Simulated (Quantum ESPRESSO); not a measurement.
# Cl K-edge XANES of KCaCl3 (Cm), part 2 of 4

Wanted: the Cl K-edge spectrum of KCaCl3 (Cm), site by site, with its photon-energy scale.

Quantum ESPRESSO 7.5; X-ray absorption near-edge structure, plane-wave PAW LDA, one-electron final states by a Lanczos continued fraction.

So far. Step 5 (Spectrum without a core hole, Cl atom 4): Main maxima below 24 eV (height): 2.2 eV (1.21), 4.8 eV (1.53), 5.6 eV (1.57), 6.9 eV (1.32), 10.0 eV (1.23) and 15.4 eV (1.59). 

## 6. Another broadening

The final state's lifetime shortens with energy, so measured features broaden above the edge; the saved Lanczos coefficients are redrawn with a width that grows.

xspectra_plot.in reads:

```
&input_xspectra
   calculation='xanes_dipole', edge='K'
   prefix='x', outdir='tmp', xiabs=4, xe0=3.005
   xonly_plot=.true., x_save_file='xanes.sav'
   xniter=3000, xcheck_conv=20, xerror=0.005
   xcoordcrys=.false., xepsilon(1)=1, xepsilon(2)=0, xepsilon(3)=0
/
&plot
   xnepoint=413, xemin=-10, xemax=45, terminator=.true., cut_occ_states=.true.
   gamma_mode='variable', gamma_energy(1)=4, gamma_energy(2)=25, gamma_value(1)=0.32, gamma_value(2)=2.5
/
&pseudos
   filecore='../Cl.wfc'
/
&cut_occ
   cut_desmooth=0.1, cut_stepl=0.05, cut_stepu=0.05, cut_ierror=1e-5
/
4 4 4 0 0 0
```

On the command line:

```console
> OMP_NUM_THREADS=1 xspectra.x -in xspectra_plot.in > xspectra_plot.out
```

The program printed:

```text
     [... banner and references ...]
Reading input_file
     -------------------------------------------------------------------------

     calculation: xanes_dipole

     xonly_plot: TRUE
        => only the spectrum plot

     main plot parameters:
        cut_occ_states: TRUE
        gamma_mode:  variable
        -> first, constant up to point ( 4.00, 0.32) [eV]
        -> then, linear up to point (25.00, 2.50) [eV]
        -> finally, constant up to xemax
        xemin [eV]: -10.00
        xemax [eV]:  45.00
        xnepoint:  413
[...]
xemin [eV]: -10.00
        xemax [eV]:  45.00
        xnepoint:  413
        energy-dependent broadening parameter:
         -> first, constant up to point ( 4.00, 0.32) [eV]
         -> then, linear up to point (25.00, 2.50) [eV]
         -> finally, constant up to xemax
        Core level energy [eV]:  -2822.
         (from electron binding energy of neutral atoms in X-ray data booklet)

     Cross-section successfully written in xanes.dat

     -------------------------------------------------------------------------
                                END JOB XSpectra
     -------------------------------------------------------------------------
[key lines of the parts left out:]
Fermi level [eV]:   0.8105
```

The job ended after 4.1 s (1 MPI rank of AMD EPYC 9R14 (Zen 4), shared host; peak memory 0.05 GiB).

With a Lorentzian half width 0.32 eV up to 4 eV, rising linearly to 2.5 eV at 25 eV (counted from xe0, 2.2 eV below the zero used here), the maxima are 2.2 eV (1.29), 4.6 eV (1.47), 10.0 eV (0.95) and 15.7 eV (1.17).

## 7. Cell without a hole, the energy reference

The photon energy needs a difference of total energies, so the cell and mesh of the coming hole run are first run without a hole.

scf.in reads:

```
&control
   calculation='scf', prefix='x', pseudo_dir='../pp', outdir='tmp', tprnfor=.true.
/
&system
   ibrav=0, nat=5, ntyp=3, nbnd=24
   ecutwfc=51, ecutrho=310
   occupations='fixed'
/
&electrons
   conv_thr=5.0e-08, electron_maxstep=120
   mixing_beta=0.5
/
ATOMIC_SPECIES
Ca 1.0 Ca.lda-spn-kjpaw.UPF
K 1.0 K.lda-spn-kjpaw.UPF
Cl 1.0 Cl.lda-nl-kjpaw.UPF
CELL_PARAMETERS angstrom
  -0.00052800 0.00000000 5.40651700
  3.82286500 -3.82431400 0.00000000
  3.82286500 3.82431400 0.00000000
ATOMIC_POSITIONS crystal
Ca   0.48521300 0.49789400 0.49789400
K    0.99998500 0.99804700 0.99804700
Cl   0.48277600 0.99942100 0.49552300
Cl   0.98514100 0.50728900 0.50728900
Cl   0.48277600 0.49552300 0.99942100
K_POINTS automatic
4 4 4 0 0 0
```

On the command line:

```console
> OMP_NUM_THREADS=1 mpirun --oversubscribe --bind-to none -np 4 pw.x -nk 4 -in scf.in > scf.out
```

The program printed:

```text
     [... banner and references ...]
[banner, memory and clock lines left out]
using ibrav=0 with symmetry is DISCOURAGED, use correct ibrav instead

     G-vector sticks info

     bravais-lattice index     =            0
     lattice parameter (alat)  =      10.2168  a.u.
     unit-cell volume          =    1066.8090 (a.u.)^3
     number of atoms/cell      =            5
     number of atomic types    =            3
     number of electrons       =        40.00
[...]
Forces acting on atoms (cartesian axes, Ry/au):

     atom    1 type  1   force =     0.00190848    0.00000000    0.00034838
     atom    2 type  2   force =    -0.00064611    0.00000000    0.00145199
     atom    3 type  3   force =    -0.00040902    0.00045993   -0.00087166
     atom    4 type  3   force =    -0.00044434    0.00000000   -0.00005706
     atom    5 type  3   force =    -0.00040902   -0.00045993   -0.00087166

     Total force =     0.002961     Total SCF correction =     0.000028

     XML data file, charge density, pseudopotentials, collected wavefunctions
[key lines of the parts left out:]
!    total energy              =    -470.77403678 Ry
convergence has been achieved in   8 iterations
```

The job ended after 16 s (4 MPI ranks; peak memory 0.21 GiB).

Reference energy: -72392.197 eV with the cores included.

## 8. The atom with a core hole

The frozen core must hold the hole, so the absorber gets a data set of its own.

Cl.lda-nl-kjpaw-1sch.ld1.in reads:

```
&input
   title='Cl', zed=17., rel=1, iswitch=3, dft='PZ',
   config='1s1 2s2 2p6 3s2 3p6 3d-1'
/
&inputp
   file_pseudopw='Cl.lda-nl-kjpaw-1sch.UPF', author='',
   lpaw=.true.,
   pseudotype=3,
   lloc=2,
   which_augfun='PSQ',
   rmatch_augfun_nc=.true.,
   nlcc=.true.,
   new_core_ps=.true.,
   rcore=1.3,
   tm=.true.,
   zval=8,
   lgipaw_reconstruction=.true., use_paw_as_gipaw=.true.
/
5
3S  1  0  2.00  0.00  1.20  1.30  0.0
3S  1  0  0.00  6.20  1.20  1.30  0.0
3P  2  1  6.00  0.00  1.30  1.60  0.0
3P  2  1  0.00  3.20  1.30  1.60  0.0
3D  3  2  0.00  1.50  1.10  1.10  0.0
```

On the command line:

```console
> ld1.x < Cl.lda-nl-kjpaw-1sch.ld1.in > Cl.lda-nl-kjpaw-1sch.ld1.out
```

The program printed:

```text
     [... banner and references ...]
PAW data will be used for GIPAW calculation
     --------------------------- All-electron run ----------------------------

     Cl
     scalar relativistic calculation

     atomic number is 17.00
     dft =PZ   lsd =0 sic =0 latt =0  beta=0.20 tr2=1.0E-14
     Exchange-correlation= PZ
                           (   1   1   0   0   0   0   0)
     mesh =1157 r(mesh) = 101.16842 a.u. xmin = -7.00 dx = 0.01250
     1 Ry =  13.60569312 eV, c = 137.03599908

     n l     nl                  e(Ry)          e(Ha)          e(eV)
     1 0     1S 1( 1.00)      -214.4565      -107.2282     -2917.8290
     2 0     2S 1( 2.00)       -20.9292       -10.4646      -284.7562
     2 1     2P 1( 6.00)       -16.9142        -8.4571      -230.1290
[...]
final scf error:  8.5E-15 reached in  36 iterations

     Etot =    -712.933733 Ry,    -356.466867 Ha,   -9699.957589 eV

     Ekin =     714.722891 Ry,     357.361445 Ha,    9724.300320 eV
     Encl =   -1743.980913 Ry,    -871.990456 Ha,  -23728.069109 eV
     Eh   =     361.619279 Ry,     180.809639 Ha,    4920.080937 eV
     Exc  =     -45.294990 Ry,     -22.647495 Ha,    -616.269738 eV

     normalization and overlap integrals

     s(1S/1S) =  1.000000  <r> =   0.0896  <r2> =    0.0108  r(max) =   0.0588
     s(1S/2S) = -0.001298
     s(1S/3S) = -0.000424
     s(2S/2S) =  1.000000  <r> =   0.4258  <r2> =    0.2151  r(max) =   0.3471
     s(2S/3S) = -0.000231
     s(2P/2P) =  1.000000  <r> =   0.3790  <r2> =    0.1784  r(max) =   0.2806
     s(2P/3P) = -0.000172
     s(3S/3S) =  1.000000  <r> =   1.4379  <r2> =    2.4127  r(max) =   1.1964
     s(3P/3P) =  1.000000  <r> =   1.6620  <r2> =    3.3377  r(max) =   1.2895

[...]
final scf error:  8.5E-15 reached in  36 iterations

     Etot =    -712.933733 Ry,    -356.466867 Ha,   -9699.957589 eV

     Ekin =     714.722891 Ry,     357.361445 Ha,    9724.300320 eV
     Encl =   -1743.980913 Ry,    -871.990456 Ha,  -23728.069109 eV
     Eh   =     361.619279 Ry,     180.809639 Ha,    4920.080937 eV
     Exc  =     -45.294990 Ry,     -22.647495 Ha,    -616.269738 eV

     normalization and overlap integrals

     s(1S/1S) =  1.000000  <r> =   0.0896  <r2> =    0.0108  r(max) =   0.0588
     s(1S/2S) = -0.001298
     s(1S/3S) = -0.000424
     s(2S/2S) =  1.000000  <r> =   0.4258  <r2> =    0.2151  r(max) =   0.3471
     s(2S/3S) = -0.000231
     s(2P/2P) =  1.000000  <r> =   0.3790  <r2> =    0.1784  r(max) =   0.2806
     s(2P/3P) = -0.000172
     s(3S/3S) =  1.000000  <r> =   1.4379  <r2> =    2.4127  r(max) =   1.1964
     s(3P/3P) =  1.000000  <r> =   1.6620  <r2> =    3.3377  r(max) =   1.2895

     ------------------------ End of All-electron run ------------------------

     ---------------------- Testing the pseudopotential ----------------------

     Cl
     scalar relativistic calculation

     atomic number is 17.00   valence charge is  8.00
     dft = SLA  PZ   NOGX NOGC   lsd =0 sic =0 latt =0  beta=0.20 tr2=1.0E-14
     mesh =1157 r(mesh) = 101.16842 xmin = -7.00 dx = 0.01250

     n l     nl             e AE (Ry)        e PS (Ry)    De AE-PS (Ry)
     1 0     3S   1( 2.00)       -1.70167       -1.70168        0.00002
     2 1     3P   1( 6.00)       -0.77163       -0.77164        0.00001

     eps = 8.3E-17  iter =  4

     Etot =    -712.933733 Ry,    -356.466867 Ha,   -9699.957589 eV
     Etotps =   -78.621494 Ry,     -39.310747 Ha,   -1069.699917 eV

     Ekin =      52.885453 Ry,      26.442727 Ha,     719.543245 eV
     Encl =    -122.473888 Ry,     -61.236944 Ha,   -1666.342138 eV
     Ehrt =      36.261926 Ry,      18.130963 Ha,     493.368632 eV
     Ecxc =     -45.294984 Ry,     -22.647492 Ha,    -616.269656 eV
     (Ecc =      -0.379933 Ry,      -0.189966 Ha,      -5.169246 eV)

     ---------------------- End of pseudopotential test ----------------------
```

Elapsed: 1.1 s, on 1 MPI rank; peak memory 0.12 GiB.

Removing the core electron and adding it to the valence shell costs the free atom 2820.4 eV.

## 9. Cell with FCH, Cl atom 3

The holes are 5.4 Å apart. The excited electron is left out and a uniform background balances the charge.

Changes to scf.in since step 7:

```diff
@@ -4,5 +4,6 @@
 &system
-   ibrav=0, nat=5, ntyp=3, nbnd=24
+   ibrav=0, nat=5, ntyp=4, nbnd=24
    ecutwfc=51, ecutrho=310
    occupations='fixed'
+   tot_charge=1
 /
@@ -15,2 +16,3 @@
 K 1.0 K.lda-spn-kjpaw.UPF
+Cl0 1.0 Cl.lda-nl-kjpaw-1sch.UPF
 Cl 1.0 Cl.lda-nl-kjpaw.UPF
@@ -23,3 +25,3 @@
 K    0.99998500 0.99804700 0.99804700
-Cl   0.48277600 0.99942100 0.49552300
+Cl0  0.48277600 0.99942100 0.49552300
 Cl   0.98514100 0.50728900 0.50728900
```

On the command line:

```console
> OMP_NUM_THREADS=1 mpirun --oversubscribe --bind-to none -np 4 pw.x -nk 4 -in scf.in > scf.out
```

The program printed:

```text
     [... banner and references ...]
[banner, memory and clock lines left out]
G-vector sticks info

     bravais-lattice index     =            0
     lattice parameter (alat)  =      10.2168  a.u.
     unit-cell volume          =    1066.8090 (a.u.)^3
     number of atoms/cell      =            5
     number of atomic types    =            4
     number of electrons       =        40.00
     number of Kohn-Sham states=           24
     kinetic-energy cutoff     =      51.0000  Ry
     charge density cutoff     =     310.0000  Ry
     scf convergence threshold =      5.0E-08
     mixing beta               =       0.5000
     number of iterations used =            8  plain     mixing
     Exchange-correlation= SLA  PZ   NOGX NOGC
                           (   1   1   0   0   0   0   0)

     celldm(1)=  10.216836  celldm(2)=   0.000000  celldm(3)=   0.000000
     celldm(4)=   0.000000  celldm(5)=   0.000000  celldm(6)=   0.000000

     crystal axes: (cart. coord. in units of alat)
               a(1) = (  -0.000098   0.000000   1.000000 )
               a(2) = (   0.707085  -0.707353   0.000000 )
               a(3) = (   0.707085   0.707353   0.000000 )

     reciprocal axes: (cart. coord. in units 2 pi/alat)
               b(1) = ( -0.000000  0.000000  1.000000 )
               b(2) = (  0.707129 -0.706861  0.000069 )
               b(3) = (  0.707129  0.706861  0.000069 )

     PseudoPot. #1 for Ca:     Pseudo is Projector augmented-wave + core cor, Zval = 10.0

     ../pp/K.lda-spn-kjpaw.UPF
     Pseudo is Projector augmented-wave + core cor, Zval =  9.0
     Shape of augmentation charge: PSQ
     Using radial grid of 1165 points,  6 beta functions with:
                l(1) =   0
[...]
k = 0.3536-0.3534-0.2500 (  6582 PWs)   bands (ev):

[...]
k = 0.1768-0.1767-0.2500 (  6568 PWs)   bands (ev):

[...]
k = 0.1768-0.5301-0.2500 (  6555 PWs)   bands (ev):

[...]
k =-0.0000-0.3534-0.2500 (  6571 PWs)   bands (ev):

[...]
k = 0.5303 0.1767-0.2499 (  6555 PWs)   bands (ev):

[...]
k =-0.1768 0.1767 0.5000 (  6582 PWs)   bands (ev):

[...]
k = 0.3536-0.3534 0.5000 (  6536 PWs)   bands (ev):

[...]
k = 0.1768-0.5301 0.5000 (  6536 PWs)   bands (ev):

[...]
-10.0609 -10.0575  -9.9515  -5.3666  -4.5548  -4.5246  -0.7466  -0.0561
     0.0781   0.4374   0.4485   1.2244   7.0401   7.3977   7.6781   7.9131

     highest occupied, lowest unoccupied level (ev):     1.4737    5.2519

!    total energy              =    -472.81972467 Ry
     total all-electron energy =     -5113.328137 Ry
     estimated scf accuracy    <       0.00000001 Ry

     The total energy is the sum of the following terms:
     one-electron contribution =     -94.62132892 Ry
     hartree contribution      =      60.30674649 Ry
     xc contribution           =     -43.95803965 Ry
     ewald contribution        =    -154.40312223 Ry
     one-center paw contrib.   =    -240.14398035 Ry

     convergence has been achieved in   8 iterations

     Forces acting on atoms (cartesian axes, Ry/au):

     atom    1 type  1   force =     0.00240518   -0.00030288    0.00078515
     atom    2 type  2   force =    -0.00082911   -0.00000450   -0.00056450
     atom    3 type  3   force =    -0.00094619    0.00085896    0.00011529
     atom    4 type  4   force =    -0.00028101   -0.00085883    0.00037504
     atom    5 type  4   force =    -0.00034887    0.00030726   -0.00071097

     Total force =     0.003290     Total SCF correction =     0.000043

     XML data file, charge density, pseudopotentials, collected wavefunctions
```

Elapsed: 20 s, on 4 MPI ranks; peak memory 0.21 GiB.

Energy with the hole: -69570.374 eV, cores included.

[end of part 2 of 4]

[Banner, clock and machine lines of the logs are left out without a mark of their own.]

[Logs are printed without paths, hosts, clocks, repeated set-up lines and the standing remarks that a program may print on its own settings, such as how far it seeks lower states.]

[Hosts, paths, dates, database ids (printed as entryN), source tags and the programs' standing remarks are cut or masked in the printed files.]

[Lists of maxima count a maximum above −3 eV only where it reaches 4 % of the highest in the window and stands out from its surroundings by 2 % of it (1.5 % where it reaches 55 %); shoulders and weaker maxima are passed over, and of the rest the first, up to two pre-edge ones and the few strongest are named.]
